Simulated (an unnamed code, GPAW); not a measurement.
# Ballistic transport through propane-1,3-diamine between two Cu chains, from relaxation to T(E), part 3 of 3

Aim: the conductance of propane-1,3-diamine between two Cu chains after relaxation, and whether geometry, basis or functional moves it most.

GPAW 26.7.0 and the unnamed code; unnamed-code plane waves; relaxation of the junction with the lead ends held; PAW set soft_1 (the session's first sound run).

So far, transmission at the Fermi level (one spin): step 3 (plane waves, PBE) 0.00100; step 5 (single-zeta polarised basis, PBE, GPAW) 0.00119; step 6 (minimal basis, PBE, GPAW) 0.00186; step 7 (LDA in the dzp basis: xc = "LDA") 0.00118; step 8 (the structure as built: geometry = "as built", PBE, GPAW) 0.00738.

## (10) The levels side by side (continued)

Table of transmission, zone mean, sum over the listed spins by energy, zero at the Fermi level:

| energy (eV) | pw-pbe | dzp | szp | sz | dzp-LDA | asbuilt |
| --- | --- | --- | --- | --- | --- | --- |
| -2.000 | 0.0674 | 0.0336 | 0.00949 | 0.00790 | 0.0419 | 1.2e-5 |
| -1.950 | 0.00875 | 0.0381 | 0.0103 | 0.00744 | 0.0385 | 5.5e-5 |
| -1.825 | 0.00844 | 0.0364 | 0.00788 | 0.00587 | 0.0356 | 0.0165 |
| -1.800 | 0.0144 | 0.0110 | 0.00581 | 0.0274 | 0.00455 | 0.0517 |
| -1.600 | 0.00806 | 0.00129 | 0.0178 | 0.00397 | 0.00130 | 0.0141 |
| -1.400 | 0.00605 | 0.0115 | 0.00563 | 0.0130 | 0.0111 | 0.0340 |
| -1.200 | 0.0111 | 0.00936 | 0.0226 | 0.0165 | 0.00847 | 0.0238 |
| -1.075 | 0.0223 | 0.0129 | 0.0328 | 0.0186 | 0.0118 | 0.0196 |
| -1.000 | 0.0188 | 0.0155 | 0.0226 | 0.0253 | 0.0148 | 0.0182 |
| -0.900 | 0.00265 | 0.00576 | 0.0373 | 0.0126 | 0.00759 | 0.0169 |
| -0.800 | 0.00459 | 0.00353 | 0.0105 | 0.00260 | 0.00376 | 0.0158 |
| -0.600 | 0.00210 | 0.00146 | 0.00126 | 0.00108 | 0.00166 | 0.0137 |
| -0.400 | 0.00130 | 0.00127 | 0.00104 | 0.00117 | 0.00140 | 0.0133 |
| -0.200 | 0.00120 | 0.00140 | 0.00105 | 0.00182 | 0.00155 | 0.0144 |
| 0.000 | 0.00100 | 0.00107 | 0.00119 | 0.00186 | 0.00118 | 0.00738 |
| 0.200 | 9.6e-4 | 0.00114 | 0.00159 | 0.00255 | 0.00123 | 0.00451 |
| 0.400 | 0.00106 | 0.00126 | 0.00216 | 0.00355 | 0.00134 | 0.00281 |
| 0.600 | 0.00143 | 0.00144 | 0.00300 | 0.00505 | 0.00152 | 0.00165 |
| 0.800 | 0.00265 | 0.00171 | 0.00434 | 0.00733 | 0.00178 | 8.6e-4 |
| 1.000 | 0.00839 | 0.00209 | 0.00652 | 0.0109 | 0.00216 | 3.4e-4 |
| 1.200 | 0.0660 | 0.00262 | 0.0102 | 0.0166 | 0.00268 | 5.5e-5 |
| 1.400 | 0.998 | 0.00326 | 0.0167 | 0.0255 | 0.00335 | 2.4e-5 |
| 1.600 | 0.601 | 0.00374 | 0.0275 | 0.0383 | 0.00394 | 3.8e-4 |
| 1.800 | 0.866 | 0.00325 | 0.0437 | 0.0534 | 0.00376 | 0.00144 |
| 2.000 | 0.997 | 0.00118 | 0.0625 | 0.0635 | 0.00199 | 0.00383 |

## (11) Other settings

One more run, with changed settings.

This step: GPAW LCAO, PAW setups; Landauer transmission from Green's functions with principal layers (ASE), zero bias (GPAW 26.7.0).

Input file run.py:

```python
import json
import numpy as np
from ase import Atoms
from ase.transport.calculators import TransportCalculator
from gpaw import GPAW, FermiDirac
from gpaw.lcao.tools import get_lcao_hamiltonian
from scipy.linalg import eigh

# The junction with lead layers at both ends, along the third cell vector
device = Atoms(
    ['Cu', 'Cu', 'Cu', 'Cu', 'Cu', 'Cu', 'H', 'H', 'N', 'H', 'H', 'C', 'H', 'H', 'C', 'C', 'H', 'H', 'N', 'H', 'H', 'Cu', 'Cu', 'Cu', 'Cu', 'Cu', 'Cu'],
    positions=[
        [4.95433, 4.50000, 1.15000],
        [4.95433, 4.50000, 3.45000],
        [4.95433, 4.50000, 5.75000],
        [4.95433, 4.50000, 8.05000],
        [5.99290, 4.54622, 10.18776],
        [5.24865, 4.50945, 12.36911],
        [3.83881, 3.72680, 14.26321],
        [3.92293, 5.35643, 14.29050],
        [4.50249, 4.50967, 14.26984],
        [5.92362, 3.53050, 15.46522],
        [6.02280, 5.29084, 15.48859],
        [5.32015, 4.44688, 15.51663],
        [3.77300, 3.63608, 16.79668],
        [3.88039, 5.39963, 16.82359],
        [4.48665, 4.47768, 16.81085],
        [5.31497, 4.40724, 18.10690],
        [6.02460, 5.24401, 18.15972],
        [5.91042, 3.48458, 18.13608],
        [4.49287, 4.44374, 19.35180],
        [3.92957, 5.30165, 19.35728],
        [3.81454, 3.67388, 19.32920],
        [5.22576, 4.34977, 21.25571],
        [5.94760, 4.17979, 23.43854],
        [4.95433, 4.50000, 25.57469],
        [4.95433, 4.50000, 27.87469],
        [4.95433, 4.50000, 30.17469],
        [4.95433, 4.50000, 32.47469]],
    cell=[[9.90866, 0.0, 0.0], [0.0, 9.0, 0.0], [0.0, 0.0, 33.62469]],
    pbc=True)

# One principal layer of the lead: the first 3 atoms of the device
lead = Atoms(
    ['Cu', 'Cu', 'Cu'],
    positions=[
        [4.95433, 4.50000, 1.15000],
        [4.95433, 4.50000, 3.45000],
        [4.95433, 4.50000, 5.75000]],
    cell=[[9.90866, 0.0, 0.0], [0.0, 9.0, 0.0], [0.0, 0.0, 6.9]],
    pbc=True)

settings = dict(mode='lcao', basis='dzp', xc='PBE', h=0.18,
                occupations=FermiDirac(0.1), maxiter=60,
                mixer=dict(beta=1.0, nmaxold=1, weight=1.0),
                convergence=dict(density=0.0001))
energies = np.arange(-2, 2 + 1e-9, 0.025)
eta = 0.0001
n1, n2 = 1, 1
# k and -k transmit alike, so half of the mesh across the current serves
mesh = [(i, j) for i in range(n1) for j in range(n2) if (i, j) <= (-i % n1, -j % n2)]
weights = np.array([1 if (i, j) == (-i % n1, -j % n2) else 2 for i, j in mesh]) / (n1 * n2)

# [... helper functions left out ...]
fermi_lead = ground_state(lead, (1, 1, 16), 'lead.txt')
fermi_device = ground_state(device, (1, 1, 3), 'device.txt')
# [... loop over the mesh left out, but for ...]
        # Shift the lead onto the potential of the device's first layer
        shift = ((H[:, 0, 0] - H0[:, 0, 0]) / S0[0, 0]).real.mean()
# [...]
kT = 8.617333e-5 * 300
bias = [0.1, 0.2, 0.5, 1.0, 1.5, 2.0]
# [... integrals and printing left out ...]
```

Started as:

```console
OMP_NUM_THREADS=1 OPENBLAS_NUM_THREADS=1 python run.py
```

The fault put into the input: mixing far too strong, under a cap of 60 iterations, which ended the run (beta = 1.0, nmaxold = 1 and weight = 1.0).

## (12) Results

| Property | Result |
| --- | --- |
| conductance | 0.00107 G₀ |
| transmission at the Fermi level, mean of the spins | 0.00107 |
| open channels of the lead there | 1 |

**Reading.** In the dzp basis the junction conducts 0.00107 G₀ at 300 K, with T = 0.00107 a spin at the Fermi level; no smaller basis tried comes within 10 % of that conductance. Relaxation moved atoms by up to 1.1 Å and took the conductance from 0.00753 to 0.00107 G₀, as a ratio a larger change than the step from dzp to the minimal basis. Plane waves (PBE) give T = 0.00100 there. The junction is in the tunnelling regime at the Fermi level. Measured against the first run (pw-pbe), the nearest curve is that of sz (r.m.s. 0.32) and the farthest that of asbuilt (0.35). Wall time: 294 s (pw-pbe), on a shared host; the plane-wave run used 4 threads. The leads kept an estimated spacing and the cell its length, so the junction may be under some tension or compression. Semilocal functionals put molecular levels too near the Fermi level, so such conductances usually come out too high, and chain electrodes have a sharper density of states than real ones. An evenly spaced straight chain is an idealisation: free chains tend to dimerise, zigzag or, where a band edge lies near the Fermi level, turn magnetic. The currents use the zero-bias T(E) throughout, which holds only while the bias is small against the distance to the nearest feature. The thermopower isn't quoted: it samples T(E) farther from the Fermi level than the conductance does, and the energy grid wasn't tested for it.

[Logs are printed without paths, hosts, clocks, repeated set-up lines and the standing remarks that a program may print on its own settings, such as how far it seeks lower states.]

[Hosts, paths, dates, database ids (printed as entryN), source tags and the programs' standing remarks are cut or masked in the printed files.]
